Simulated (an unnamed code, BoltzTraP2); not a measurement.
**RbAgI2 (invented, CuAu-ordered zincblende type): deformation potentials from strained cells**

What does a small strain do to the gap and valleys of RbAgI2 (invented, CuAu-ordered zincblende type)? The cell was relaxed beforehand at this level; its volume lies 0.1 % under that of the starting entry.

Main program and level: unnamed code; DFT PBE, scalar-relativistic, plane waves, PAW.

## 1. Set-up

The structure is tetragonal, space group P-4m2 (No. 115). Conventional cell: a = 5.123 Å, b = 5.123 Å, c = 7.713 Å, α = 90.00°, β = 90.00°, γ = 90.00°. Rb has 4 I at 3.55 Å nearest. Nearest to Ag lie 4 I at 2.92 Å. Nearest to I lie 2 Ag at 2.92 Å and 2 Rb at 3.55 Å. Farther neighbours and most contacts between anions are not listed.

## 2. Tighter thresholds

The runs that follow take small differences, which need a base closer to rest than an ordinary relaxation gives.

input.yaml reads:

```yaml
crystal:
  lattice:
    - [5.1231730453, 0.0, 0.0]
    - [0.0, 5.1231730453, 0.0]
    - [0.0, 0.0, 7.7130947545]
  atoms:
    - { symbol: Rb, position: [0.0, 0.0, 0.0] }
    - { symbol: Ag, position: [0.5, 0.5, 0.5] }
    - { symbol: I, position: [0.0, 0.5, 0.3190830798] }
    - { symbol: I, position: [0.5, 0.0, 0.6809169202] }
kpoints:
  mp_grid: { grid: [6, 6, 4] }
hamiltonian:
  xc: pbe
scf:
  occupations: { method: fixed }
output:
  forces: true
  stress: true
  eigenvalues: true
relax:
  adjacent_minimum: "off"
  f_tol: 0.001
  max_steps: 60
  cell: { stress_tol: 0.01 }
```

On the command line:

```sh
> dft run input.yaml --threads 2 --pin off --max-ram 5120MiB --backend cpu --events-out ev --progress --plain --runs-dir out
```

Numbers of over 12 decimals in the logs are rounded to 6 here.

The program printed:

```text
Engine: dft, x86_64-unknown-linux-gnu
Pseudopotentials: kind: paw
Pseudopotential: Rb, paw, valence charge 9, recommended cutoff 420 eV (normal), Rb.paw
Pseudopotential: Ag, paw, valence charge 19, recommended cutoff 420 eV (normal), Ag.paw
Pseudopotential: I, paw, valence charge 17, recommended cutoff 420 eV (normal), I.paw
Functional definition: PBE
  parameter kappa = 0.804
[...]
F+E_penalty+E_count = -25886.97508944 eV   max|allowed force component| = 2.315e-4 eV/Å   (the final SCF, on the basis selected at the relaxed cell)
  cell:  # Å, volume = 202.4448 Å³
    - [5.1231730453, 0.0, 0.0]
    - [0.0, 5.1231730453, 0.0]
    - [0.0, 0.0, 7.7130947545]
  atoms:
    - { symbol: Rb, position: [0.0, 0.0, 0.0] }
    - { symbol: Ag, position: [0.5, 0.5, 0.5] }
    - { symbol: I, position: [0.0, 0.5, 0.3190830798] }
    - { symbol: I, position: [0.5, 0.0, 0.6809169202] }
[key lines of the parts left out:]
SCF converged after 8 iterations
Free energy (F): -25886.975089 eV
Fermi energy:    2.576999 eV
P = ⅓ Tr σ = -0.0010 GPa (-0.010 kbar)
```

Elapsed: 7.6 s, on 2 threads of AMD EPYC 9R45, shared host; peak memory 0.6 GiB; 15 s of CPU time.

Little changed from the start: no atom moved by 0.005 Å and no cell edge by 0.1 %.

Numbers from this step:

* free energy: -25886.9751 eV
* pressure: -9.52e-4 GPa
* energy per atom: -6471.7438 eV
* volume per atom: 50.61 Å³
* VBM k: 0.1667, 0.1667, 0
* CBM k: 0, 0, 0
* gap on the ground-state mesh: 2.192 eV
* direct gap on the ground-state mesh: 2.268 eV

## 3. Effective masses

Central differences along 13 directions give the curvature at each extremum. Two step lengths are used, which the caption names.

input.yaml, the sections that differ from step 2:

```yaml
scf:
  occupations: { method: gaussian, width: 0.01 }
  n_extra_bands: 10
output:
  eigenvalues: true
  eigenstates:
    kpoints:
      - [0.0, 0.0, 0.0]
      - [0.006523027, 0.0, 0.0]
      - [0.0, 0.006523027, 0.0]
      - [0.0, 0.0, 0.009820617]
      - [0.004612476, 0.004612476, 0.0]
      - [0.004612476, -0.004612476, 0.0]
      - [0.004612476, 0.0, 0.006944225]
      - [0.004612476, 0.0, -0.006944225]
      [... 151 more points cut here ...]
checkpoint:
  read: start.run
  write: ck
  compress: false
  write_wavefunctions: false
  write_every: 100000
# crystal, kpoints, hamiltonian: as in step 2
# relax: removed
```

The program printed:

```text
Warning: checkpoint.read: basis.xc_grid differs: saved 2, current 1 (points along each axis for each point of the dense box; where the key is left out runs that use forces, runs that use the stress, dielectric runs by a finite field, finite-displacement phonons, runs of phonons.displacement_patterns under a GGA or a meta-GGA, phonons by method: dfpt, dielectric runs by the response, runs on support functions, runs on [...]
[...]
--- Band table (eV; the first three rows and the last of 30) ---
  k-point 0: bands = [... 27 lower, 1.4811, 2.4851, 2.5011, 2.5011, 4.7689, 6.6387, 7.3342, 8.1569, ... 6 higher]
  k-point 1: bands = [... 27 lower, 1.4631, 2.3471, 2.5252, 2.5252, 5.1060, 6.6988, 7.4036, 8.0076, ... 6 higher]
  k-point 2: bands = [... 27 lower, 1.4459, 2.2204, 2.5487, 2.5487, 5.5560, 6.5209, 7.5979, 8.0741, ... 6 higher]
  k-point 29: bands = [... 27 lower, 1.3822, 1.6165, 1.8050, 1.8562, 7.5668, 7.5668, 7.7584, 7.7748, ... 6 higher]
[key lines of the parts left out:]
SCF converged after 3 iterations
Free energy (F): -25886.975127 eV
Fermi energy:    3.672996 eV
```

Elapsed: 21 s, on 2 threads; peak memory 0.92 GiB; 42 s of CPU time.

Numbers from this step:

```
gap                             : 2.171 eV
least direct gap at the extrema : 2.268 eV
```

Principal masses from central differences at 0.008 and 0.03 1/Å; none where several bands meet, where no mass tensor could be fitted or where the gap at the point is too small for a parabola. Band extrema:

| band | point | k1 | k2 | k3 | valleys in the zone | degeneracy | E - E_VBM (eV) | direct gap there (eV) | m1 (m_e) | m2 (m_e) | m3 (m_e) | DOS mass of one valley (m_e) | conductivity mass (m_e) | non-parabolicity (1/eV) |
| --- | --- | --- | --- | --- | --- | --- | --- | --- | --- | --- | --- | --- | --- | --- |
| conduction | Γ | 0 | 0 | 0 | 1 | 1 | 2.171 | 2.268 | 0.3 | 0.3 | 0.405 | 0.331 | 0.328 | - |
| valence | Γ-M 0.23 | 0.1168 | 0.1168 | 0 | 4 | 1 | 0 | 2.63 | 1.36 | 1.39 | 3.03 | 1.79 | 1.68 | - |
| valence | Z | 0 | 0 | -0.5 | 1 | 2 | -0.0488 | 3.007 | - | - | - | - | - | - |

The refined gap is 2.171 eV, 21 meV under the value on the ground-state mesh, which misses an extremum. Spin–orbit coupling is left out, and with these heavy atoms it can move the edges and change the masses.

## 4. Strained cell: uniform, +0.5 %

Uniform scaling of the cell gives the volume potentials and the stiffness against it.

The cell differs from the one that the last finished run ended in (a 5.123 → 5.149 Å, b 5.123 → 5.149 Å, c 7.713 → 7.752 Å).

input.yaml reads:

```yaml
crystal:
  lattice:
    - [5.1487889105, 0.0, 0.0]
    - [0.0, 5.1487889105, 0.0]
    - [0.0, 0.0, 7.7516602283]
  atoms:
    - { symbol: Rb, position: [0.0, 0.0, 0.0] }
    - { symbol: Ag, position: [0.5, 0.5, 0.5] }
    - { symbol: I, position: [0.0, 0.5, 0.3190830798] }
    - { symbol: I, position: [0.5, 0.0, 0.6809169202] }
kpoints:
  mp_grid: { grid: [4, 4, 4] }
hamiltonian:
  xc: pbe
scf:
  occupations: { method: gaussian, width: 0.01 }
  n_extra_bands: 7
output:
  forces: true
  stress: true
  eigenvalues: true
  eigenstates:
    kpoints:
      - [0.0, 0.0, 0.0]
      - [-0.11679355, -0.11679355, 0.0]
      - [-0.11679355, 0.11679355, 0.0]
  write_potential: true
  volumetric_format: npy
relax:
  adjacent_minimum: "off"
  f_tol: 0.002
  max_steps: 30
```

The program printed:

```text
[...]
k-point 17: bands = [... 27 lower, 1.2827, 1.5214, 1.6923, 1.7567, 7.4508, 7.4508, 7.6123, 7.6287, ... 3 higher]
--- Relaxed structure (3 steps of the walk, 3 accepted, 0 SCFs on fresh bases) ---
  F+E_penalty+E_count = -25886.97030020 eV   max|allowed force component| = 3.507e-6 eV/Å
  atoms:
    - { symbol: Rb, position: [0, 0.0, 0] }
    - { symbol: Ag, position: [0.5, 0.5, 0.5] }
    - { symbol: I, position: [0, 0.5, 0.319708] }
    - { symbol: I, position: [0.5, 0.0, 0.680292] }
[key lines of the parts left out:]
SCF converged after 5 iterations
Free energy (F): -25886.970300 eV
Fermi energy:    3.527412 eV
P = ⅓ Tr σ = -0.1818 GPa (-1.818 kbar)
```

The job ended after 7 s (2 threads; peak memory 0.55 GiB).

Hardly anything moved in the relaxation; the energy changed by under 0.2 meV an atom.

A gap read on the k-mesh alone can miss the band edges.

From the run's Fermi level; bands 1 to 31 are filled. Levels at the listed points:

| k1 | k2 | k3 | band 29 (eV) | band 30 (eV) | band 31 (eV) | band 32 (eV) | band 33 (eV) | band 34 (eV) |
| --- | --- | --- | --- | --- | --- | --- | --- | --- |
| 0 | 0 | 0 | -1.17 | -1.151 | -1.151 | 1.106 | 3.009 | 3.656 |
| -0.1168 | -0.1168 | 0 | -1.38 | -1.357 | -1.056 | 1.558 | 3.3 | 3.765 |
| -0.1168 | 0.1168 | 0 | -1.38 | -1.357 | -1.056 | 1.558 | 3.3 | 3.765 |

The pressure is -0.18 GPa.

## 5. Strained cell: uniform, -0.5 %

The opposite sign, so that central differences cancel the even orders.

The cell differs from the one that the last finished run ended in (a 5.149 → 5.098 Å, b 5.149 → 5.098 Å, c 7.752 → 7.675 Å).

Changes to input.yaml since step 4:

```diff
@@ -2,5 +2,5 @@
   lattice:
-    - [5.1487889105, 0.0, 0.0]
-    - [0.0, 5.1487889105, 0.0]
-    - [0.0, 0.0, 7.7516602283]
+    - [5.0975571801, 0.0, 0.0]
+    - [0.0, 5.0975571801, 0.0]
+    - [0.0, 0.0, 7.6745292807]
   atoms:
```

The program printed:

```text
[...]
Crystal: 4 atoms, lattice volume = 199.423 Å³
Basis set: ecut = 420 eV, 3905 PW (Γ), exchange–correlation on 72×72×108 points (8 copies of the dense FFT grid, shifted against one another)
Bands: 38, of which v1, the nominal top of the filled ones, is band 31 counted from 1 (30 counted from 0)
Symmetry: 8 space group operations
[...]
k-point 17: bands = [... 27 lower, 1.4863, 1.7170, 1.9231, 1.9603, 7.6863, 7.6863, 7.8905, 7.9424, ... 3 higher]
--- Relaxed structure (3 steps of the walk, 3 accepted, 0 SCFs on fresh bases) ---
  F+E_penalty+E_count = -25886.96989902 eV   max|allowed force component| = 3.980e-5 eV/Å
  atoms:
    - { symbol: Rb, position: [0, 0.0, 0.0] }
    - { symbol: Ag, position: [0.5, 0.5, 0.5] }
    - { symbol: I, position: [0, 0.5, 0.318486] }
    - { symbol: I, position: [0.5, 0.0, 0.681514] }
[key lines of the parts left out:]
SCF converged after 5 iterations
Free energy (F): -25886.969899 eV
Fermi energy:    3.795193 eV
P = ⅓ Tr σ = 0.2143 GPa (2.143 kbar)
```

Wall time 6.7 s (2 threads); peak memory 0.55 GiB; 13 s of CPU time.

No atom moved by 0.005 Å in the relaxation.

From the run's Fermi level; bands 1 to 31 are filled. Levels at the listed points:

| k1 | k2 | k3 | band 29 (eV) | band 30 (eV) | band 31 (eV) | band 32 (eV) | band 33 (eV) | band 34 (eV) |
| --- | --- | --- | --- | --- | --- | --- | --- | --- |
| 0 | 0 | 0 | -1.177 | -1.164 | -1.164 | 1.113 | 2.95 | 3.692 |
| -0.1168 | -0.1168 | 0 | -1.403 | -1.378 | -1.066 | 1.578 | 3.256 | 3.823 |
| -0.1168 | 0.1168 | 0 | -1.403 | -1.378 | -1.066 | 1.578 | 3.256 | 3.823 |

The pressure is 0.21 GPa.

## 6. Strained cell: along x, +0.5 %

A stretch along x gives the potentials and stresses for that axis.

The cell differs from the one that the last finished run ended in (a 5.098 → 5.149 Å, b 5.098 → 5.123 Å, c 7.675 → 7.713 Å).

Changes to input.yaml since step 5:

```diff
@@ -2,5 +2,5 @@
   lattice:
-    - [5.0975571801, 0.0, 0.0]
-    - [0.0, 5.0975571801, 0.0]
-    - [0.0, 0.0, 7.6745292807]
+    - [5.1487889105, 0.0, 0.0]
+    - [0.0, 5.1231730453, 0.0]
+    - [0.0, 0.0, 7.7130947545]
   atoms:
```

The program printed:

```text
[...]
Crystal: 4 atoms, lattice volume = 203.457 Å³
Basis set: ecut = 420 eV, 3985 PW (Γ), exchange–correlation on 72×72×108 points (8 copies of the dense FFT grid, shifted against one another)
Bands: 38, of which v1, the nominal top of the filled ones, is band 31 counted from 1 (30 counted from 0)
Symmetry: 4 space group operations
[...]
k-point 26: bands = [... 27 lower, 1.3504, 1.5878, 1.7667, 1.8282, 7.5276, 7.5348, 7.7129, 7.7351, ... 3 higher]
--- Relaxed structure (3 steps of the walk, 3 accepted, 0 SCFs on fresh bases) ---
  F+E_penalty+E_count = -25886.97178368 eV   max|allowed force component| = 1.414e-3 eV/Å
  atoms:
    - { symbol: Rb, position: [0.0, 0.0, -0.000386452] }
    - { symbol: Ag, position: [0.5, 0.5, 0.499608] }
    - { symbol: I, position: [0.0, 0.5, 0.319888] }
    - { symbol: I, position: [0.5, 0.0, 0.680891] }
[key lines of the parts left out:]
SCF converged after 6 iterations
Free energy (F): -25886.971784 eV
Fermi energy:    3.615863 eV
P = ⅓ Tr σ = -0.0541 GPa (-0.541 kbar)
```

The job ended after 9.9 s (2 threads; peak memory 0.59 GiB; 19 s of CPU time).

Step by step:

| step | energy less that of the first step (eV) | largest force component (eV/Å) |
| --- | --- | --- |
| 1 | 0.0000 | 0.0169 |
| 2 | -0.0001 | 0.0077 |
| 3 | -0.0001 | 0.0014 |

The run keeps the 4 symmetry operations that it works with, so distortions that break them were not tested.

The relaxed structure:

```
Rb Ag I
1.0
     5.14879    0.00000    0.00000
     0.00000    5.12317    0.00000
     0.00000    0.00000    7.71309
Rb Ag I
1 1 2
Direct
  0.00000 0.00000 0.99961
  0.50000 0.50000 0.49961
  0.00000 0.50000 0.31989
  0.50000 0.00000 0.68089
```

From the run's Fermi level; bands 1 to 31 are filled. Levels at the listed points:

| k1 | k2 | k3 | band 29 (eV) | band 30 (eV) | band 31 (eV) | band 32 (eV) | band 33 (eV) | band 34 (eV) |
| --- | --- | --- | --- | --- | --- | --- | --- | --- |
| 0 | 0 | 0 | -1.174 | -1.164 | -1.152 | 1.106 | 2.988 | 3.663 |
| -0.1168 | -0.1168 | 0 | -1.392 | -1.366 | -1.059 | 1.562 | 3.283 | 3.781 |
| -0.1168 | 0.1168 | 0 | -1.392 | -1.366 | -1.059 | 1.562 | 3.283 | 3.781 |

First to last step the energy falls by 0.000 eV; the largest move, 0.006 Å, is that of I3.

## 7. Strained cell: along x, -0.5 %

The opposite sign, so that central differences cancel the even orders.

The cell differs from the one that the last finished run ended in (a 5.149 → 5.098 Å).

Changes to input.yaml since step 6:

```diff
@@ -2,3 +2,3 @@
   lattice:
-    - [5.1487889105, 0.0, 0.0]
+    - [5.0975571801, 0.0, 0.0]
     - [0.0, 5.1231730453, 0.0]
```

The program printed:

```text
[...]
Crystal: 4 atoms, lattice volume = 201.433 Å³
Basis set: ecut = 420 eV, 3933 PW (Γ), exchange–correlation on 72×72×108 points (8 copies of the dense FFT grid, shifted against one another)
Bands: 38, of which v1, the nominal top of the filled ones, is band 31 counted from 1 (30 counted from 0)
Symmetry: 4 space group operations
[...]
--- Relaxed structure (3 steps of the walk, 3 accepted, 0 SCFs on fresh bases) ---
  F+E_penalty+E_count = -25886.97159387 eV   max|allowed force component| = 1.153e-3 eV/Å
  atoms:
    - { symbol: Rb, position: [0.0, 0.0, 0.000396222] }
    - { symbol: Ag, position: [0.500000, 0.500000, 0.500433] }
    - { symbol: I, position: [0.0, 0.500000, 0.318284] }
    - { symbol: I, position: [0.500000, 0.0, 0.680887] }
[key lines of the parts left out:]
SCF converged after 6 iterations
Free energy (F): -25886.971594 eV
Fermi energy:    3.709865 eV
P = ⅓ Tr σ = 0.0725 GPa (0.725 kbar)
```

It took 9.9 s on 2 threads; peak memory 0.59 GiB.

Relaxation path:

| step | energy less that of the first step (eV) | largest force component (eV/Å) |
| --- | --- | --- |
| 1 | 0.0000 | 0.0176 |
| 2 | -0.0001 | 0.0078 |
| 3 | -0.0001 | 0.0012 |

Forces are held to the 4 operations that the run works with; a distortion that breaks them can't arise in this run.

The relaxed structure:

```xyz
4
Lattice="5.0976 0.0000 0.0000 0.0000 5.1232 0.0000 0.0000 0.0000 7.7131" Properties=species:S:1:pos:R:3 pbc="T T T"
Rb    0.0000    0.0000    0.0031
Ag    2.5488    2.5616    3.8599
I     0.0000    2.5616    2.4550
I     2.5488    0.0000    5.2517
```

From the run's Fermi level; bands 1 to 31 are filled. Levels at the listed points:

| k1 | k2 | k3 | band 29 (eV) | band 30 (eV) | band 31 (eV) | band 32 (eV) | band 33 (eV) | band 34 (eV) |
| --- | --- | --- | --- | --- | --- | --- | --- | --- |
| 0 | 0 | 0 | -1.179 | -1.168 | -1.156 | 1.107 | 2.965 | 3.682 |
| -0.1168 | -0.1168 | 0 | -1.399 | -1.372 | -1.068 | 1.568 | 3.268 | 3.802 |
| -0.1168 | 0.1168 | 0 | -1.399 | -1.372 | -1.068 | 1.568 | 3.268 | 3.802 |

## 8. Strained cell: along z, +0.5 %

A stretch along z gives the potentials and stresses for that axis.

The cell differs from the one that the last finished run ended in (a 5.098 → 5.123 Å, c 7.713 → 7.752 Å).

Changes to input.yaml since step 7:

```diff
@@ -2,5 +2,5 @@
   lattice:
-    - [5.0975571801, 0.0, 0.0]
+    - [5.1231730453, 0.0, 0.0]
     - [0.0, 5.1231730453, 0.0]
-    - [0.0, 0.0, 7.7130947545]
+    - [0.0, 0.0, 7.7516602283]
   atoms:
```

The program printed:

```text
[...]
Crystal: 4 atoms, lattice volume = 203.457 Å³
Basis set: ecut = 420 eV, 3993 PW (Γ), exchange–correlation on 72×72×108 points (8 copies of the dense FFT grid, shifted against one another)
Bands: 38, of which v1, the nominal top of the filled ones, is band 31 counted from 1 (30 counted from 0)
Symmetry: 8 space group operations
[...]
k-point 17: bands = [... 27 lower, 1.3523, 1.5822, 1.7711, 1.8164, 7.5232, 7.5232, 7.7040, 7.7104, ... 3 higher]
--- Relaxed structure (2 steps of the walk, 2 accepted, 0 SCFs on fresh bases) ---
  F+E_penalty+E_count = -25886.97166481 eV   max|allowed force component| = 6.070e-4 eV/Å
  atoms:
    - { symbol: Rb, position: [0, 0.0, 0.0] }
    - { symbol: Ag, position: [0.5, 0.5, 0.5] }
    - { symbol: I, position: [0, 0.5, 0.318996] }
    - { symbol: I, position: [0.5, 0.0, 0.681004] }
[key lines of the parts left out:]
SCF converged after 5 iterations
Free energy (F): -25886.971665 eV
Fermi energy:    3.620700 eV
P = ⅓ Tr σ = -0.0610 GPa (-0.610 kbar)
```

Elapsed: 5.1 s, on 2 threads; peak memory 0.56 GiB.

(Part 1 of 2 ends here.)

[Launcher and loader lines and one remark on files are left out of these logs.]

[Logs are printed without paths, hosts, clocks, repeated set-up lines and the standing remarks that a program may print on its own settings, such as how far it seeks lower states.]

[Hosts, paths, dates, database ids (printed as entryN), source tags and the programs' standing remarks are cut or masked in the printed files.]
